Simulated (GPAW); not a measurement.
# Near-edge structure at the O K edge of MgV2O6 (C2/m)

Aim: the dependence of the O K near-edge features of MgV2O6 (C2/m) on volume.

Calculated with GPAW 26.7.0; X-ray absorption from dipole matrix elements to empty bands, plane-wave PAW LDA.

## Step 1: The starting structure

The structure is monoclinic, space group C2/m (No. 12). The conventional cell has a = 9.279 Å, b = 3.502 Å, c = 6.731 Å, α = 90.00°, β = 111.77°, γ = 90.00°. V has 5 O at 1.67 to 2.11 Å nearest. Mg has 6 O at 2.02 to 2.20 Å nearest. Nearest to O lie 1 V at 1.67 Å and 2 Mg at 2.20 Å. Nearest to O lie 3 V at 1.85 to 2.11 Å. Nearest to O lie 1 V at 1.67 Å and 1 Mg at 2.02 Å. Farther neighbours and most contacts between anions are not listed.

Coordinates:

```xyz
9
Lattice="4.6395 -1.7510 0.0000 4.6395 1.7510 0.0000 -2.4964 0.0000 6.2509" Properties=species:S:1:pos:R:3 pbc="T T T"
V     0.1695    0.0000    4.1031
V     6.6131    0.0000    2.1478
Mg    0.0000    0.0000    0.0000
O     1.0183    0.0000    5.5427
O     5.7643    0.0000    0.7082
O     1.7632    0.0000    2.7179
O     5.0194    0.0000    3.5330
O    -1.4417    0.0000    4.5232
O     8.2243    0.0000    1.7278
```

## Step 2: The field without a hole

A plain self-consistent run shows whether there is a gap and which moments survive; both decide the set-up of the core-hole run.

Contents of scf.py:

```python
import numpy as np
from ase import Atoms
from ase.parallel import parprint, paropen
from gpaw import GPAW, PW, FermiDirac, Mixer, MixerDif, setup_paths
from gpaw.test import gen
setup_paths.insert(0, '.')
gen('O', name='nch1s', xcname='LDA', corehole=(1, 0, 0), write_xml=True)
from gpaw.mpi import world
world.barrier()

atoms = Atoms('V2MgO6',
    cell=[[4.6395, -1.751, 0],
     [4.6395, 1.751, 0],
     [-2.49640426, 0, 6.25094607]],
    scaled_positions=[[0.19486, 0.19486, 0.6564],
     [0.80514, 0.80514, 0.3436],
     [0, 0, 0],
     [0.3483, 0.3483, 0.8867],
     [0.6517, 0.6517, 0.1133],
     [0.307, 0.307, 0.4348],
     [0.693, 0.693, 0.5652],
     [0.0393, 0.0393, 0.7236],
     [0.9607, 0.9607, 0.2764]],
    magmoms=[2.0, 2.0, 0.0, 0.0, 0.0, 0.0, 0.0, 0.0, 0.0],
    pbc=True)
atoms.calc = calc = GPAW(legacy_gpaw=True, mode=PW(500, force_complex_dtype=True), xc='LDA', setups={3: 'nch1s'},
    kpts={'size': (6, 6, 4), 'gamma': True}, occupations=FermiDirac(0.05),
    charge=0, mixer=MixerDif(0.05, 8, 50), maxiter=150,
    convergence={'density': 0.0001, 'eigenstates': 1e-6}, txt='scf.txt')
energy = atoms.get_potential_energy() + calc.get_reference_energy()
ef = calc.get_fermi_level()
out = dict(energy=energy, fermi=ef, forces=atoms.get_forces().tolist(), magmoms=atoms.get_magnetic_moments().tolist())
parprint(f'all-electron energy {energy:.4f} eV, Fermi level {ef:.4f} eV')
ev = np.array([[calc.get_eigenvalues(k, s) for k in range(len(calc.get_ibz_k_points()))] for s in range(calc.get_number_of_spins())])
out['homo'], out['lumo'], out['counts'] = ev[ev < ef].max(), ev[ev > ef].min(), sorted(set((ev < ef).sum((0, 2)).tolist()))
out['filled'] = (ev[:, 0] < ef).sum(1).tolist()
import json
with paropen('out.json', 'w') as f:
    json.dump(out, f)
```

Command:

```sh
$ OMP_NUM_THREADS=1 mpirun -n 4 gpaw python scf.py
```

Numbers of over 12 decimals in the logs are rounded to 6 here.

Output:

```text
Input parameters:
  convergence: {density: 0.0001,
                eigenstates: 1e-06}
  kpts: {gamma: True,
         size: (6, 6, 4)}
  maxiter: 150
  mixer: {backend: pulay,
          beta: 0.05,
          method: difference,
          nmaxold: 8,
          weight: 50}
  mode: {ecut: 500.0,
         force_complex_dtype: True,
         name: pw}
  occupations: {fixmagmom: False,
                name: fermi-dirac,
                width: 0.05}
  setups: {3: nch1s}

Initialize ...

[... PAW data sets ...]

Reference energy: -69129.882096  # eV

Spin-polarized calculation.
Initial magnetic moment: 4.000000

[... convergence settings ...]
Symmetries present (total): 2
  [... symmetry matrices ...]

144 k-points: 6 x 6 x 4 Monkhorst-Pack grid + [1/12,1/12,1/8]
47 k-points in the irreducible part of the Brillouin zone
       k-points in crystal coordinates                weights
   0:     0.00000000    0.00000000    0.00000000          1/144
   1:     0.00000000    0.00000000    0.25000000          2/144
   2:     0.00000000    0.00000000    0.50000000          1/144
   3:     0.16666667   -0.16666667    0.00000000          2/144
   4:     0.16666667   -0.16666667    0.25000000          4/144
   5:     0.16666667   -0.16666667    0.50000000          2/144
   6:     0.16666667    0.00000000   -0.25000000          4/144
   7:     0.16666667    0.00000000    0.00000000          4/144
   8:     0.16666667    0.00000000    0.25000000          4/144
   9:     0.16666667    0.00000000    0.50000000          4/144
          ...
  46:     0.50000000    0.50000000    0.50000000          1/144

Wave functions: Plane wave expansion
  Cutoff energy: 500.000 eV
  Number of coefficients (min, max): 2558, 2614
  Pulay-stress correction: 0.000000 eV/Ang^3 (de/decut=0.000000)
  Using FFTW library
  Wavefunction extrapolation:
    Improved wavefunction reuse through dual PAW basis

Occupation numbers: Fermi-Dirac:
  width: 0.0500  # eV

Eigensolver
   Davidson(niter=2)

Densities:
  Coarse grid: 27*27*35 grid
  Fine grid: 54*54*70 grid
  Total Charge: 0.000000

Density mixing:
  Method: difference
  Backend: pulay
  Linear mixing parameter: 0.05
  old densities: 8
  Width of damping distribution: 1.1
  Damping of long wavelength oscillations: 50

[... Hamiltonian set-up ...]
Number of atoms: 9
Number of atomic orbitals: 58
Number of bands in calculation: 50
Number of valence electrons: 72
Bands to converge: occupied

... initialized

Initializing position-dependent things.

Density initialized from atomic densities
Creating initial wave functions:
  50 bands from LCAO basis set

             O
       O   V
                       O
               O
                           V   O

           Mg            O

Atomic positions and initial magnetic moments

Positions:
   0 V      0.169466    0.000000    4.103121    ( 0.0000,  0.0000,  2.0000)
   1 V      6.613130    0.000000    2.147825    ( 0.0000,  0.0000,  2.0000)
   2 Mg     0.000000    0.000000    0.000000    ( 0.0000,  0.0000,  0.0000)
   3 O      1.018314    0.000000    5.542714    ( 0.0000,  0.0000,  0.0000)
   4 O      5.764282    0.000000    0.708232    ( 0.0000,  0.0000,  0.0000)
   5 O      1.763216    0.000000    2.717911    ( 0.0000,  0.0000,  0.0000)
   6 O      5.019379    0.000000    3.533035    ( 0.0000,  0.0000,  0.0000)
   7 O     -1.441733    0.000000    4.523185    ( 0.0000,  0.0000,  0.0000)
   8 O      8.224329    0.000000    1.727761    ( 0.0000,  0.0000,  0.0000)

Unit cell:
           periodic     x           y           z      points  spacing
  1. axis:    yes    4.639500   -1.751000    0.000000    27     0.1202
  2. axis:    yes    4.639500    1.751000    0.000000    27     0.1202
  3. axis:    yes   -2.496404    0.000000    6.250946    35     0.1786

  Lengths:   4.958927   4.958927   6.731000
  Angles:  110.303408 110.303408  41.354153

Effective grid spacing dv^(1/3) = 0.1585

iter:   1   -86.714738                   +4.0028
iter:   2   -83.370505   -0.84  -0.96    +1.2008
iter:   3   -78.454111   -0.39  -1.03    +0.0296
iter:   4   -77.825082   -1.83  -1.31    +0.0019
iter:   5   -77.672990   -1.48  -1.36    -0.0060
iter:   6   -76.922132   -1.20  -1.33    -0.0031
iter:   7   -76.842415   -2.44  -1.70    -0.0010
iter:   8   -76.758339   -1.85  -1.72    -0.0002
iter:   9   -76.721245   -2.10  -1.82    +0.0001
iter:  10   -76.622550   -2.83  -1.91    +0.0000
iter:  11   -76.541615   -2.08  -2.07    +0.0000
iter:  12   -76.529629   -3.52  -2.48    -0.0000
iter:  13   -76.528007c  -3.84  -2.64    -0.0000
iter:  14   -76.524512c  -3.67  -2.67    -0.0000
iter:  15   -76.523034c  -3.50  -2.89    -0.0000
iter:  16   -76.522806c  -5.44  -3.36    -0.0000
iter:  17   -76.522812c  -5.94  -3.73    -0.0000
iter:  18   -76.522788c  -5.72  -3.78    +0.0000
iter:  19   -76.522788c  -6.84c -4.39c   +0.0000

Converged after 19 iterations.

Dipole moment: (-0.000000, -0.000000, 0.000000) |e|*Ang

Total magnetic moment: (0.000000, 0.000000, 0.000000)
Local magnetic moments:
   0 V  ( 0.000000,  0.000000,  0.000000)
   1 V  ( 0.000000,  0.000000,  0.000000)
   2 Mg ( 0.000000,  0.000000, -0.000000)
   3 O  ( 0.000000,  0.000000, -0.000000)
   4 O  ( 0.000000,  0.000000, -0.000000)
   5 O  ( 0.000000,  0.000000,  0.000000)
   6 O  ( 0.000000,  0.000000,  0.000000)
   7 O  ( 0.000000,  0.000000,  0.000000)
   8 O  ( 0.000000,  0.000000,  0.000000)

Energy contributions relative to reference atoms: (reference = -69129.882096)

Kinetic:        +28.163336
Potential:      -39.790889
External:        +0.000000
XC:             -64.694496
Entropy (-ST):   -0.000000
Local:           -0.200738
SIC:             +0.000000
--------------------------
Free energy:    -76.522788
Extrapolated:   -76.522788

Spin contamination: 0.000000 electrons
Showing only first 2 kpts
                      Up                     Down
 Kpt  Band  Eigenvalues  Occupancy  Eigenvalues  Occupancy
  0    34      2.07702    1.00000      2.07702    1.00000
  0    35      2.08489    1.00000      2.08489    1.00000
  0    36      5.36086    0.00000      5.36086    0.00000
  0    37      5.41435    0.00000      5.41435    0.00000

  1    34      1.91912    1.00000      1.91912    1.00000
  1    35      2.19633    1.00000      2.19633    1.00000
  1    36      5.24041    0.00000      5.24041    0.00000
  1    37      5.54053    0.00000      5.54053    0.00000

Fermi level: 3.99485

Gap: 2.589 eV
Transition (v -> c):
  (s=0, k=35, n=35, [0.50, 0.00, 0.50]) -> (s=0, k=39, n=36, [0.50, 0.17, 0.50])
Direct/indirect transitions are different
Direct gap: 2.630 eV
Transition at: (s=0, k=35, n=35, [0.50, 0.00, 0.50])

Forces in eV/Ang:
  0 V    -0.22063    0.00000    0.54054
  1 V     0.22063    0.00000   -0.54054
  2 Mg    0.00000    0.00000   -0.00000
  3 O    -0.27667    0.00000   -0.68514
  4 O     0.27667    0.00000    0.68514
  5 O    -0.12395    0.00000   -0.15430
  6 O     0.12395    0.00000    0.15430
  7 O     0.71448    0.00000   -0.22251
  8 O    -0.71448    0.00000    0.22251
Scalar-relativistic atomic LDA calculation for O (Oxygen, Z=8)
Core hole in 1s state (1s occupation: 2.0)
300 radial gridpoints.
|------------------------------------------------|
|------------------------------------------------|
[... the atom generator's iteration count ...]

Energy contributions:
-------------------------
Kinetic:      +74.266897
XC:            -7.772280
Potential:   -141.018865
-------------------------
Total:        -74.524248

state      eigenvalue         ekin         rmax
-----------------------------------------------
1s^2.0 :   -18.772897    28.821965        0.130
2s^2.0 :    -0.872866     3.204810        0.874
2p^4.0 :    -0.337925     2.553337        0.813
-----------------------------------------------
(units: Bohr and Hartree)

Generating PAW setup
Kinetic energy of the core from tauc = 57.689706
Cutoffs:
rc(s)=1.300
rc(p)=1.130
rc(d)=1.170
rc(vbar)=1.300
rc(comp)=1.260
rc(nct)=1.300

Kinetic energy of the core states: 57.643930
Charge: 0.0
Core electrons: 2.0
Valence electrons: 6.0
Pseudo-core charge: 0.000776
Shape function alpha=6.299
Pseudo-electron charge 5.666261
state    eigenvalue         norm
--------------------------------
2s(2) :    -0.872866     1.079797
*s    :     0.127134
2p(4) :    -0.337925     0.876472
*p    :     0.662075
*d    :     0.000000
--------------------------------

Diagonalizing with gridspacing h=0.050

state   all-electron     PAW
-------------------------------
2s:      -0.872866    -0.873954
2p:      -0.337925    -0.341740
*d:                    0.050276
*f:                    0.077289
-------------------------------
all-electron energy -69206.4049 eV, Fermi level 3.9949 eV
```

The job ended after 2.3 min (4 MPI ranks of Arm Neoverse V1, shared host; peak memory 0.38 GiB).

The mesh shows a gap of 2.59 eV, so the hole is first treated in a charged cell, without the excited electron.

## Step 3: Reference energy of the supercell

The photon energy needs a difference of total energies, so the cell and mesh of the coming hole run are first run without a hole.

Contents of scf.py:

```python
import numpy as np
from ase import Atoms
from ase.parallel import parprint, paropen
from gpaw import GPAW, PW, FermiDirac, Mixer, MixerDif, setup_paths
from gpaw.test import gen
setup_paths.insert(0, '.')
gen('O', name='nch1s', xcname='LDA', corehole=(1, 0, 0), write_xml=True)
from gpaw.mpi import world
world.barrier()

atoms = Atoms('V4Mg2O12',
    cell=[[4.6395, -1.751, 0],
     [2.14309574, 1.751, 6.25094607],
     [0, -7.004, 0]],
    scaled_positions=[[0.73332, 0.6564, 0.23077],
     [0.73332, 0.6564, 0.73077],
     [0.26668, 0.3436, 0.76923],
     [0.26668, 0.3436, 0.26923],
     [0, 0, 0],
     [0, 0, 0.5],
     [0.8099, 0.8867, 0.2692],
     [0.8099, 0.8867, 0.7692],
     [0.1901, 0.1133, 0.7308],
     [0.1901, 0.1133, 0.2308],
     [0.1792, 0.4348, 0.0639],
     [0.1792, 0.4348, 0.5639],
     [0.8208, 0.5652, 0.9361],
     [0.8208, 0.5652, 0.4361],
     [0.355, 0.7236, 0.34215],
     [0.355, 0.7236, 0.84215],
     [0.645, 0.2764, 0.65785],
     [0.645, 0.2764, 0.15785]],
    magmoms=[2.0, 2.0, 2.0, 2.0, 0.0, 0.0, 0.0, 0.0, 0.0, 0.0, 0.0, 0.0, 0.0, 0.0, 0.0, 0.0, 0.0, 0.0],
    pbc=True)
atoms.calc = calc = GPAW(legacy_gpaw=True, mode=PW(500, force_complex_dtype=True), xc='LDA', setups={6: 'nch1s'},
    kpts={'size': (3, 2, 2), 'gamma': True}, occupations=FermiDirac(0.02),
    charge=0, mixer=MixerDif(0.05, 8, 50), maxiter=150,
    convergence={'density': 0.0001, 'eigenstates': 1e-6}, txt='scf.txt')
energy = atoms.get_potential_energy() + calc.get_reference_energy()
ef = calc.get_fermi_level()
out = dict(energy=energy, fermi=ef, forces=atoms.get_forces().tolist(), magmoms=atoms.get_magnetic_moments().tolist())
parprint(f'all-electron energy {energy:.4f} eV, Fermi level {ef:.4f} eV')
ev = np.array([[calc.get_eigenvalues(k, s) for k in range(len(calc.get_ibz_k_points()))] for s in range(calc.get_number_of_spins())])
out['homo'], out['lumo'], out['counts'] = ev[ev < ef].max(), ev[ev > ef].min(), sorted(set((ev < ef).sum((0, 2)).tolist()))
out['filled'] = (ev[:, 0] < ef).sum(1).tolist()
import json
with paropen('out.json', 'w') as f:
    json.dump(out, f)
```

Output:

```text
Input parameters:
  convergence: {density: 0.0001,
                eigenstates: 1e-06}
  kpts: {gamma: True,
         size: (3, 2, 2)}
  maxiter: 150
  mixer: {backend: pulay,
          beta: 0.05,
          method: difference,
          nmaxold: 8,
          weight: 50}
  mode: {ecut: 500.0,
         force_complex_dtype: True,
         name: pw}
  occupations: {fixmagmom: False,
                name: fermi-dirac,
[...]
2s(2) :    -0.872866     1.079797
*s    :     0.127134
2p(4) :    -0.337925     0.876472
*p    :     0.662075
*d    :     0.000000
--------------------------------

Diagonalizing with gridspacing h=0.050

state   all-electron     PAW
-------------------------------
2s:      -0.872866    -0.873954
2p:      -0.337925    -0.341740
*d:                    0.050276
*f:                    0.077289
-------------------------------
all-electron energy -138412.8102 eV, Fermi level 3.6125 eV
[key lines of the parts left out:]
Converged after 30 iterations.
Dipole moment: (0.000000, 0.000000, -0.000000) |e|*Ang
Free energy:   -153.046021
Fermi level: 3.61248
```

Run time: 2.5 min. Hardware: 4 MPI ranks; peak memory 0.47 GiB; 9.8 min of CPU time.

Reference energy: -138412.810 eV with the cores included.

(Continued in part 2 of 3.)

[Banner, clock and machine lines of the logs are left out without a mark of their own.]

[Logs are printed without paths, hosts, clocks, repeated set-up lines and the standing remarks that a program may print on its own settings, such as how far it seeks lower states.]

[Hosts, paths, dates, database ids (printed as entryN), source tags and the programs' standing remarks are cut or masked in the printed files.]

[Lists of maxima count a maximum above −3 eV only where it reaches 4 % of the highest in the window and stands out from its surroundings by 2 % of it (1.5 % where it reaches 55 %); shoulders and weaker maxima are passed over, and of the rest the first, up to two pre-edge ones and the few strongest are named.]
